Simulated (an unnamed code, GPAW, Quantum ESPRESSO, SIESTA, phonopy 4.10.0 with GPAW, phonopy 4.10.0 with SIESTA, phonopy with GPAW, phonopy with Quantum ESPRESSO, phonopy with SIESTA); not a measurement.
# K3SI (Pm-3m): modes at Γ in several programs, part 2 of 2

Is this structure of K3SI (Pm-3m) stable at the zone centre, and do the programs agree?

Quantum ESPRESSO 7.5; DFT LDA, scalar-relativistic, plane waves, PseudoDojo norm-conserving pseudopotentials (first level; the others are named where they enter).

So far, highest optical zone-centre mode (no LO-TO term) (cm⁻¹): step 5 (force constants by phonopy, Quantum ESPRESSO LDA (own cell)) 259.

The structure was built from a prototype and need not be the compound's stable phase.

## (8) From forces to phonons, GPAW LDA (own cell)

Level of this step: DFT LDA, scalar-relativistic, plane waves, GPAW PAW setups (phonopy 4.10.0 with GPAW).

File phonons.py:

```python
import numpy as np
import phonopy

ph = phonopy.load('phonopy_disp.yaml', produce_fc=False, is_nac=False)
f = np.load('forces.npy')
ph.forces = f - f.mean(axis=1, keepdims=True)
ph.produce_force_constants()
ph.symmetrize_force_constants()
ph.run_qpoints([[0, 0, 0]])
print('THz', np.round(ph.qpoints.frequencies[0], 3))
ph.set_irreps([0, 0, 0], degeneracy_tolerance=0.05)
ph.show_irreps()
```

Launch:

```bash
python phonons.py
```

The program printed:

```text
THz [-1.03  -1.03  -1.03  -0.834 -0.834 -0.834 -0.    -0.     0.     2.409
  2.409  2.409  7.759  7.759  7.759]

-------------------------------
  Irreducible representations
-------------------------------
q-point: [0. 0. 0.]
Point group: m-3m
Point group at q-point: m-3m

Original rotation matrices:

     1         2         3         4         5         6
 --------  --------  --------  --------  --------  --------
  1  0  0  -1  0  0   0 -1  0   0  1  0  -1  0  0   1  0  0
  0  1  0   0 -1  0   1  0  0  -1  0  0   0 -1  0   0  1  0
  0  0  1   0  0 -1   0  0  1   0  0 -1   0  0  1   0  0 -1

     7         8         9        10        11        12
 --------  --------  --------  --------  --------  --------
  0  1  0   0 -1  0   1  0  0  -1  0  0   0 -1  0   0  1  0
 -1  0  0   1  0  0   0 -1  0   0  1  0  -1  0  0   1  0  0
  0  0  1   0  0 -1   0  0 -1   0  0  1   0  0 -1   0  0  1

    13        14        15        16        17        18
 --------  --------  --------  --------  --------  --------
 -1  0  0   1  0  0   0  1  0   0 -1  0   0  0  1   0  0 -1
  0  1  0   0 -1  0   1  0  0  -1  0  0   1  0  0  -1  0  0
  0  0 -1   0  0  1   0  0 -1   0  0  1   0  1  0   0 -1  0

    19        20        21        22        23        24
 --------  --------  --------  --------  --------  --------
  0  0  1   0  0 -1   0  0  1   0  0 -1   0  0  1   0  0 -1
  0 -1  0   0  1  0  -1  0  0   1  0  0   0  1  0   0 -1  0
  1  0  0  -1  0  0   0 -1  0   0  1  0  -1  0  0   1  0  0

    25        26        27        28        29        30
 --------  --------  --------  --------  --------  --------
  0  0 -1   0  0  1   0  0 -1   0  0  1   0  0 -1   0  0  1
  1  0  0  -1  0  0   0 -1  0   0  1  0  -1  0  0   1  0  0
  0 -1  0   0  1  0  -1  0  0   1  0  0   0  1  0   0 -1  0

    31        32        33        34        35        36
 --------  --------  --------  --------  --------  --------
  0  0 -1   0  0  1   0  1  0   0 -1  0   1  0  0  -1  0  0
[...]
37        38        39        40        41        42
 --------  --------  --------  --------  --------  --------
[...]
43        44        45        46        47        48
 --------  --------  --------  --------  --------  --------
[...]
Transformation matrix:

 1.000  0.000  0.000
 0.000  1.000  0.000
 0.000  0.000  1.000

Rotation matrices after transformation matrix:

     E         i        C4        S4       C4^2       sgh
 --------  --------  --------  --------  --------  --------
[...]
C4        S4       C4^2       sgh       C2        sgd
 --------  --------  --------  --------  --------  --------
[...]
C4^2       sgh       C2        sgd       C3        S6
 --------  --------  --------  --------  --------  --------
[...]
C2        sgd       C3        S6        C4        S4
 --------  --------  --------  --------  --------  --------
[...]
C3        S6        C2        sgd       C3        S6
 --------  --------  --------  --------  --------  --------
[...]
C4        S4        C3        S6        C4        S4
 --------  --------  --------  --------  --------  --------
[...]
0  1  0   0 -1  0   0  0  1   0  0 -1   0  0  1   0  0 -1
  1  0  0  -1  0  0   1  0  0  -1  0  0   0 -1  0   0  1  0

    C3        S6        C2        sgd       C3        S6
 --------  --------  --------  --------  --------  --------
  0 -1  0   0  1  0  -1  0  0   1  0  0   0 -1  0   0  1  0
  0  0  1   0  0 -1   0  0  1   0  0 -1   0  0 -1   0  0  1
 -1  0  0   1  0  0   0  1  0   0 -1  0   1  0  0  -1  0  0

    C2        sgd       C3        S6        C4        S4
 --------  --------  --------  --------  --------  --------
 -1  0  0   1  0  0   0  1  0   0 -1  0   1  0  0  -1  0  0
  0  0 -1   0  0  1   0  0 -1   0  0  1   0  0 -1   0  0  1
  0 -1  0   0  1  0  -1  0  0   1  0  0   0  1  0   0 -1  0

Character table:

  1 (  -1.030): T1u
    ( 3,   0.0) ( 3, 180.0) ( 1,   0.0) ( 1, 180.0) ( 1, 180.0) ( 1,   0.0)
    ( 1,   0.0) ( 1, 180.0) ( 1, 180.0) ( 1,   0.0) ( 1, 180.0) ( 1,   0.0)
    ( 1, 180.0) ( 1,   0.0) ( 1, 180.0) ( 1,   0.0) ( 0,   0.0) ( 0,   0.0)
    ( 1, 180.0) ( 1,   0.0) ( 0,   0.0) ( 0,   0.0) ( 1,   0.0) ( 1, 180.0)
    ( 0,   0.0) ( 0,   0.0) ( 1, 180.0) ( 1,   0.0) ( 0,   0.0) ( 0,   0.0)
    ( 1,   0.0) ( 1, 180.0) ( 0,   0.0) ( 0,   0.0) ( 1,   0.0) ( 1, 180.0)
    ( 0,   0.0) ( 0,   0.0) ( 1, 180.0) ( 1,   0.0) ( 0,   0.0) ( 0,   0.0)
    ( 1, 180.0) ( 1,   0.0) ( 0,   0.0) ( 0,   0.0) ( 1,   0.0) ( 1, 180.0)

  4 (  -0.834): T2u
    ( 3,   0.0) ( 3, 180.0) ( 1, 180.0) ( 1,   0.0) ( 1, 180.0) ( 1,   0.0)
    ( 1, 180.0) ( 1,   0.0) ( 1, 180.0) ( 1,   0.0) ( 1,   0.0) ( 1, 180.0)
    ( 1, 180.0) ( 1,   0.0) ( 1,   0.0) ( 1, 180.0) ( 0,   0.0) ( 0,   0.0)
    ( 1,   0.0) ( 1, 180.0) ( 0,   0.0) ( 0,   0.0) ( 1, 180.0) ( 1,   0.0)
    ( 0,   0.0) ( 0,   0.0) ( 1,   0.0) ( 1, 180.0) ( 0,   0.0) ( 0,   0.0)
    ( 1, 180.0) ( 1,   0.0) ( 0,   0.0) ( 0,   0.0) ( 1, 180.0) ( 1,   0.0)
    ( 0,   0.0) ( 0,   0.0) ( 1,   0.0) ( 1, 180.0) ( 0,   0.0) ( 0,   0.0)
    ( 1,   0.0) ( 1, 180.0) ( 0,   0.0) ( 0,   0.0) ( 1, 180.0) ( 1,   0.0)

  7 (  -0.000): T1u
[...]
10 (   2.409): T1u
[...]
13 (   7.759): T1u
    ( 3,   0.0) ( 3, 180.0) ( 1,   0.0) ( 1, 180.0) ( 1, 180.0) ( 1,   0.0)
    ( 1,   0.0) ( 1, 180.0) ( 1, 180.0) ( 1,   0.0) ( 1, 180.0) ( 1,   0.0)
    ( 1, 180.0) ( 1,   0.0) ( 1, 180.0) ( 1,   0.0) ( 0,   0.0) ( 0,   0.0)
    ( 1, 180.0) ( 1,   0.0) ( 0,   0.0) ( 0,   0.0) ( 1,   0.0) ( 1, 180.0)
    ( 0,   0.0) ( 0,   0.0) ( 1, 180.0) ( 1,   0.0) ( 0,   0.0) ( 0,   0.0)
    ( 1,   0.0) ( 1, 180.0) ( 0,   0.0) ( 0,   0.0) ( 1,   0.0) ( 1, 180.0)
    ( 0,   0.0) ( 0,   0.0) ( 1, 180.0) ( 1,   0.0) ( 0,   0.0) ( 0,   0.0)
    ( 1, 180.0) ( 1,   0.0) ( 0,   0.0) ( 0,   0.0) ( 1,   0.0) ( 1, 180.0)
```

Worked out from the results:

```
highest optical zone-centre mode (no LO-TO term) : 258.8 cm⁻¹
lowest optical zone-centre mode                  : -34.35 cm⁻¹
```

No LO-TO term; unit eigenvectors of the mass-weighted matrix. The modes at Γ (shares of kinetic energy by element, %) (negative means imaginary):

```csv
mode,frequency (cm⁻¹),symmetry,I %,S %,K %
1,-34.4,T1u,45,0,54
2,-34.4,T1u,45,0,54
3,-34.4,T1u,45,0,54
4,-27.8,T2u,0,0,100
5,-27.8,T2u,0,0,100
6,-27.8,T2u,0,0,100
7,0.0,T1u,46,12,42
8,0.0,T1u,46,12,42
9,0.0,T1u,46,12,42
10,80.4,T1u,9,38,53
11,80.4,T1u,9,38,53
12,80.4,T1u,9,38,53
13,258.8,T1u,0,50,50
14,258.8,T1u,0,50,50
15,258.8,T1u,0,50,50
```

The highest optical mode goes from 258.6 cm⁻¹ in the first level to 258.8 cm⁻¹ in its own cell, of the same volume.

## (9) The two compared: Quantum ESPRESSO LDA PseudoDojo 64 (own cell) and GPAW LDA 500 (own cell)

Modes are matched by rank at each shared wavevector, so modes of unlike symmetry can be paired where their order differs.

Numbers from this step:

```
root-mean-square difference : 0.18 cm⁻¹
largest difference          : 0.22 cm⁻¹
```

Mode numbers are those of the first run; the acoustic modes at Γ are left out. Frequencies side by side, by row:

```csv
q (reciprocal lattice),mode,Quantum ESPRESSO LDA PseudoDojo 64 (own cell) (cm⁻¹),GPAW LDA 500 (own cell) (cm⁻¹)
0 0 0,1,-34.16,-34.35
0 0 0,2,-34.16,-34.35
0 0 0,3,-34.16,-34.35
0 0 0,4,-27.63,-27.8
0 0 0,5,-27.63,-27.8
0 0 0,6,-27.63,-27.8
0 0 0,10,80.48,80.36
0 0 0,11,80.48,80.36
0 0 0,12,80.48,80.36
0 0 0,13,258.6,258.8
0 0 0,14,258.6,258.8
0 0 0,15,258.6,258.8
```

The largest difference on the solved modes is 0.22 cm⁻¹, 0.085 % of the first level's highest frequency.

## (10) Relaxing the cell, SIESTA LDA DZP

A level has its own equilibrium cell, which is sought here; levels that aren't relaxed below take the first one's cell. Strictly confined atomic orbitals (DZP) keep the basis small; forces then carry an error of the basis and a ripple from the real-space grid.

This step: DFT LDA, numerical atomic orbitals (DZP), PseudoDojo norm-conserving pseudopotentials converted to PSML (SIESTA 5.4.2).

File relax.py:

```python
import os
import numpy as np
from ase.io import read, write
from ase.units import Rydberg
from ase.calculators.siesta import Siesta
from ase.calculators.siesta.parameters import Species
from ase.constraints import FixSymmetry
from ase.optimize import BFGS
from ase.filters import FrechetCellFilter

def calculator(label):
    return Siesta(label='siesta', directory=label, command='mpirun -n 4 siesta < PREFIX.fdf > PREFIX.out', xc='PW92', basis_set='DZP',
                  energy_shift=0.005 * Rydberg, mesh_cutoff=800 * Rydberg, spin='non-polarized', pseudo_path=os.path.abspath('pseudo'), symlink_pseudos=True,
                  species=[Species(symbol=e, basis_set='DZP', pseudopotential=e + '.psml') for e in ['I', 'S', 'K']],
                  fdf_arguments={'kgrid.MonkhorstPack': ['4 0 0 0.0', '0 4 0 0.0', '0 0 4 0.0'], 'SCF.DM.Tolerance': 1e-6, 'MaxSCFIterations': 200, 'SCF.MustConverge': True,
                                 'ElectronicTemperature': '0.01 eV', 'SCF.Mixer.Weight': 0.2, 'SCF.Mixer.History': 8, 'Diag.ParallelOverK': True,
                                 'Grid.CellSampling': ['0.5 0.5 0.0', '0.5 0.0 0.5', '0.0 0.5 0.5']})

atoms = read('POSCAR')
atoms.set_constraint(FixSymmetry(atoms, symprec=1e-3))
atoms.calc = calculator('relax')
opt = BFGS(FrechetCellFilter(atoms), trajectory='relax.traj')
if not opt.run(fmax=0.002, steps=80):
    raise RuntimeError('relaxation not converged')
print('cell', atoms.cell.cellpar().round(4), 'volume per atom', round(atoms.get_volume() / len(atoms), 4))
```

File POSCAR:

```
I  S  K 
 1.0000000000000000
     5.8028815000000025    0.0000000000000000    0.0000000000000000
     0.0000000000000000    5.8028815000000025    0.0000000000000000
     0.0000000000000000    0.0000000000000000    5.8028815000000025
 I   S   K  
   1   1   3
Direct
  0.0000000000000000  0.0000000000000000  0.0000000000000000
  0.5000000000000000  0.5000000000000000  0.5000000000000000
  0.5000000000000000  0.5000000000000000  0.0000000000000000
  0.5000000000000000  0.0000000000000000  0.5000000000000000
  0.0000000000000000  0.5000000000000000  0.5000000000000000
```

Launch:

```bash
python relax.py
```

The program printed:

```text
[clock times left out]
Step          Energy          fmax
BFGS:    0    -3101.266795        0.228307
BFGS:    1    -3101.268976        0.218878
BFGS:    2    -3101.295557        0.021005
BFGS:    3    -3101.295805        0.001300
cell [ 5.9047  5.9047  5.9047 90.     90.     90.    ] volume per atom 41.175
```

Relaxation path:

```csv
step,energy less that of the first step (eV),volume (Å³)
1,0.0000,195.40
2,-0.0022,195.79
3,-0.0288,204.88
4,-0.0290,205.88
```

```csv
"conventional cell, symmetrised",before,after,change
a (Å),5.803,5.905,+1.8 %
b (Å),5.803,5.905,+1.8 %
c (Å),5.803,5.905,+1.8 %
volume (Å³/atom),39.08,41.18,+5.4 %
```

The relaxed structure:

```
I S K
1.0
     5.90475    0.00000    0.00000
     0.00000    5.90475    0.00000
     0.00000    0.00000    5.90475
I S K
1 1 3
Direct
  0.00000 0.00000 0.00000
  0.50000 0.50000 0.50000
  0.50000 0.50000 0.00000
  0.50000 0.00000 0.50000
  0.00000 0.50000 0.50000
```

Numbers from this step:

```yaml
volume_per_atom: 41.18 Å³
```

Its volume is 5.4 % above that of the first level, more than one functional should allow: the basis or the potentials of one of the two are at fault.

## (11) Displaced cells, SIESTA LDA DZP (own cell)

File forces.py:

```python
import os
import numpy as np
from ase.io import read, write
from ase.units import Rydberg
from ase.calculators.siesta import Siesta
from ase.calculators.siesta.parameters import Species
from glob import glob

def calculator(label):
    return Siesta(label='siesta', directory=label, command='mpirun -n 4 siesta < PREFIX.fdf > PREFIX.out', xc='PW92', basis_set='DZP',
                  energy_shift=0.005 * Rydberg, mesh_cutoff=800 * Rydberg, spin='non-polarized', pseudo_path=os.path.abspath('pseudo'), symlink_pseudos=True,
                  species=[Species(symbol=e, basis_set='DZP', pseudopotential=e + '.psml') for e in ['I', 'S', 'K']],
                  fdf_arguments={'kgrid.MonkhorstPack': ['4 0 0 0.0', '0 4 0 0.0', '0 0 4 0.0'], 'SCF.DM.Tolerance': 1e-6, 'MaxSCFIterations': 200, 'SCF.MustConverge': True,
                                 'ElectronicTemperature': '0.01 eV', 'SCF.Mixer.Weight': 0.2, 'SCF.Mixer.History': 8, 'Diag.ParallelOverK': True,
                                 'Grid.CellSampling': ['0.5 0.5 0.0', '0.5 0.0 0.5', '0.0 0.5 0.5']})

forces = []
for name in sorted(glob('POSCAR-*')):
    atoms = read(name, format='vasp')
    atoms.calc = calculator(name.replace('POSCAR', 'disp'))
    forces.append(atoms.get_forces())
    print(name, 'energy', round(atoms.get_potential_energy(), 6), 'eV  largest force', round(float(abs(forces[-1]).max()), 5), 'eV/A', flush=True)
np.save('forces.npy', np.array(forces))
```

File POSCAR:

```
I  S  K 
 1.0000000000000000
     5.9047473999999998    0.0000000000000000    0.0000000000000000
     0.0000000000000000    5.9047473999999998    0.0000000000000000
     0.0000000000000000    0.0000000000000000    5.9047473999999998
 I   S   K  
   1   1   3
Direct
  0.0000000000000000  0.0000000000000000  0.0000000000000000
  0.5000000000000000  0.5000000000000000  0.5000000000000000
  0.5000000000000000  0.5000000000000000  0.0000000000000000
  0.5000000000000000  0.0000000000000000  0.5000000000000000
  0.0000000000000000  0.5000000000000000  0.5000000000000000
```

File displace.py:

```python
import phonopy
from phonopy.interface.calculator import read_crystal_structure, write_supercells_with_displacements

cell, info = read_crystal_structure('POSCAR', interface_mode='vasp')
ph = phonopy.Phonopy(cell, supercell_matrix=[1, 1, 1], primitive_matrix='P')
ph.generate_displacements(distance=0.02)
write_supercells_with_displacements('vasp', ph.supercell, ph.supercells_with_displacements)
ph.save('phonopy_disp.yaml')
print(len(ph.supercells_with_displacements), 'displaced supercells of', len(ph.supercell), 'atoms')
```

Launch:

```bash
python displace.py
python forces.py
```

The program printed:

```text
POSCAR-001 energy -3101.295803 eV  largest force 0.0068 eV/A
POSCAR-002 energy -3101.294718 eV  largest force 0.10906 eV/A
POSCAR-003 energy -3101.295209 eV  largest force 0.08695 eV/A
```

Numbers from this step:

```yaml
net_force_left_over_by_displaced_cell: 2.00e-5, 2.00e-4, 2.00e-5 eV/Å
```

The largest force components lie between 0.0068 and 0.11 eV/Å.

## (12) From forces to phonons, SIESTA LDA DZP (own cell)

phonons.py is that of step 8.

Launch:

```bash
python phonons.py
```

The program printed:

```text
THz [-1.984 -1.984 -1.984 -0.964 -0.964 -0.964 -0.    -0.     0.     2.764
  2.764  2.764  8.644  8.644  8.644]

-------------------------------
  Irreducible representations
-------------------------------
q-point: [0. 0. 0.]
Point group: m-3m
Point group at q-point: m-3m

Original rotation matrices:

     1         2         3         4         5         6
 --------  --------  --------  --------  --------  --------
  1  0  0  -1  0  0   0 -1  0   0  1  0  -1  0  0   1  0  0
  0  1  0   0 -1  0   1  0  0  -1  0  0   0 -1  0   0  1  0
  0  0  1   0  0 -1   0  0  1   0  0 -1   0  0  1   0  0 -1

     7         8         9        10        11        12
 --------  --------  --------  --------  --------  --------
[...]
13        14        15        16        17        18
 --------  --------  --------  --------  --------  --------
[...]
37        38        39        40        41        42
[...]
43        44        45        46        47        48
[...]
Transformation matrix:

 1.000  0.000  0.000
 0.000  1.000  0.000
[...]
C2        sgd       C3        S6        C4        S4
[...]
C3        S6        C2        sgd       C3        S6
[...]
C4        S4        C3        S6        C4        S4
[...]
C3        S6        C2        sgd       C3        S6
 --------  --------  --------  --------  --------  --------
[...]
C2        sgd       C3        S6        C4        S4
 --------  --------  --------  --------  --------  --------
[...]
0  0 -1   0  0  1   0  0 -1   0  0  1   0  0 -1   0  0  1
  0 -1  0   0  1  0  -1  0  0   1  0  0   0  1  0   0 -1  0

Character table:

  1 (  -1.984): T2u
    ( 3,   0.0) ( 3, 180.0) ( 1, 180.0) ( 1,   0.0) ( 1, 180.0) ( 1,   0.0)
    ( 1, 180.0) ( 1,   0.0) ( 1, 180.0) ( 1,   0.0) ( 1,   0.0) ( 1, 180.0)
    ( 1, 180.0) ( 1,   0.0) ( 1,   0.0) ( 1, 180.0) ( 0,   0.0) ( 0,   0.0)
[...]
4 (  -0.964): T1u
[...]
7 (  -0.000): T1u
[...]
10 (   2.764): T1u
[...]
13 (   8.644): T1u
[...]
( 0,   0.0) ( 0,   0.0) ( 1, 180.0) ( 1,   0.0) ( 0,   0.0) ( 0,   0.0)
    ( 1, 180.0) ( 1,   0.0) ( 0,   0.0) ( 0,   0.0) ( 1,   0.0) ( 1, 180.0)
```

Worked out from the results:

```yaml
highest_optical_zone_centre_mode_no_lo_to_term: 288.3 cm⁻¹
lowest_optical_zone_centre_mode: -66.18 cm⁻¹
```

No LO-TO term; unit eigenvectors of the mass-weighted matrix. The modes at Γ (shares of kinetic energy by element, %) (negative means imaginary):

```csv
mode,frequency (cm⁻¹),symmetry,I %,S %,K %
1,-66.2,T2u,0,0,100
2,-66.2,T2u,0,0,100
3,-66.2,T2u,0,0,100
4,-32.2,T1u,48,1,51
5,-32.2,T1u,48,1,51
6,-32.2,T1u,48,1,51
7,0.0,T1u,46,12,42
8,0.0,T1u,46,12,42
9,0.0,T1u,46,12,42
10,92.2,T1u,6,35,59
11,92.2,T1u,6,35,59
12,92.2,T1u,6,35,59
13,288.3,T1u,0,52,48
14,288.3,T1u,0,52,48
15,288.3,T1u,0,52,48
```

Displacements in mode 1 (-66.2 cm⁻¹), the largest set to 1:
```
I1   0.00  0.00  0.00
S2   0.00  0.00  0.00
K3   0.02 -1.00  0.00
K4  -0.02  0.00  0.00
K5   0.00  1.00  0.00
```

Displacements in mode 15 (288.3 cm⁻¹), the largest set to 1:
```
I1   0.00  0.00  0.00
S2   0.00  1.00 -0.14
K3   0.00  0.03  0.12
K4   0.00 -0.87  0.00
K5   0.00  0.03  0.00
```

The highest optical mode goes from 259 cm⁻¹ in the first level to 288 cm⁻¹, in a cell 5.4 % larger.

## (13) The two compared: Quantum ESPRESSO LDA PseudoDojo 64 (own cell) and SIESTA LDA DZP (own cell)

Numbers from this step:

```yaml
root_mean_square_difference: 25.05 cm⁻¹
largest_difference: 38.55 cm⁻¹
```

Optical modes, paired by symmetry label. Frequencies side by side, by row:

```csv
q (reciprocal lattice),mode,Quantum ESPRESSO LDA PseudoDojo 64 (own cell) (cm⁻¹),SIESTA LDA DZP (own cell) (cm⁻¹)
0 0 0,1,-34.16,-32.16
0 0 0,2,-34.16,-32.16
0 0 0,3,-34.16,-32.16
0 0 0,4,-27.63,-66.18
0 0 0,5,-27.63,-66.18
0 0 0,6,-27.63,-66.18
0 0 0,10,80.48,92.21
0 0 0,11,80.48,92.21
0 0 0,12,80.48,92.21
0 0 0,13,258.6,288.3
0 0 0,14,258.6,288.3
0 0 0,15,258.6,288.3
```

The largest difference on the solved modes is 38.5 cm⁻¹, 15 % of the first level's highest frequency, on a mode that goes from 28i to 66i cm⁻¹.

## (14) The ladder

Results are set side by side.

Optical modes at the zone centre, no LO-TO term. Levels:

```csv
level,volume (Å³/atom),highest (cm⁻¹),median (cm⁻¹),lowest optical (cm⁻¹),imaginary modes
Quantum ESPRESSO LDA PseudoDojo 64 (own cell),39.08,258.6,26.4,-34.2,6
GPAW LDA 500 (own cell),39.08,258.8,26.3,-34.4,6
SIESTA LDA DZP (own cell),41.17,288.3,30,-66.2,6
```

The highest mode spans 258.6 to 288.3 cm⁻¹ over the rows.

## (15) Results

- space group after relaxation: Pm-3m
- highest and lowest optical mode, Quantum ESPRESSO LDA PseudoDojo 64 (own cell): 259 and -34 cm⁻¹
- highest and lowest optical mode, GPAW LDA 500 (own cell): 259 and -34 cm⁻¹
- highest and lowest optical mode, SIESTA LDA DZP (own cell): 288 and -66 cm⁻¹
- highest optical zone-centre mode (no LO-TO term) (first level): 258.6 cm⁻¹

What this shows: With Quantum ESPRESSO LDA the optical modes of K3SI at the zone centre run from 34i to 259 cm⁻¹, so the structure is a saddle point at this level. Without the LO-TO term the highest polar mode is the transverse one. Each in its own relaxed cell, GPAW LDA 500 misses Quantum ESPRESSO LDA PseudoDojo 64 by 0.070 %, and SIESTA LDA DZP, the farthest of those kept, misses it by 9.7 % of its highest frequency (root mean square). GPAW LDA 500 (own cell) and SIESTA LDA DZP (own cell) stand 9.6 % apart by the same measure. Imaginary modes count as negative numbers here; near zero a small change of the force constants moves a frequency far, so these shares overstate differences in soft modes and another measure could rank the levels otherwise. Where modes are paired by rank, a crossing of modes can hide larger changes than these shares show. Run on this crystal but set aside and not shown: SIESTA LDA DZP (a grid too coarse for forces; it missed the first level by 47 % in the root mean square). Every level has imaginary modes at the zone centre, so this structure is a saddle point. No LO-TO term was added to the displaced-cell results, so polar modes near Γ lack their splitting. These are harmonic frequencies at zero temperature: anharmonic shifts and linewidths and thermal expansion are left out. Spin-orbit coupling is left out, which can matter for the heavy elements here. The unnamed code's run uses PAW files made for PBE under another functional. The structure is a hypothetical one, built on a prototype.

[Host names and launcher messages were left out of these logs when they were recorded.]

[Logs are printed without paths, hosts, clocks, repeated set-up lines and the standing remarks that a program may print on its own settings, such as how far it seeks lower states.]

[Hosts, paths, dates, database ids (printed as entryN), source tags and the programs' standing remarks are cut or masked in the printed files.]
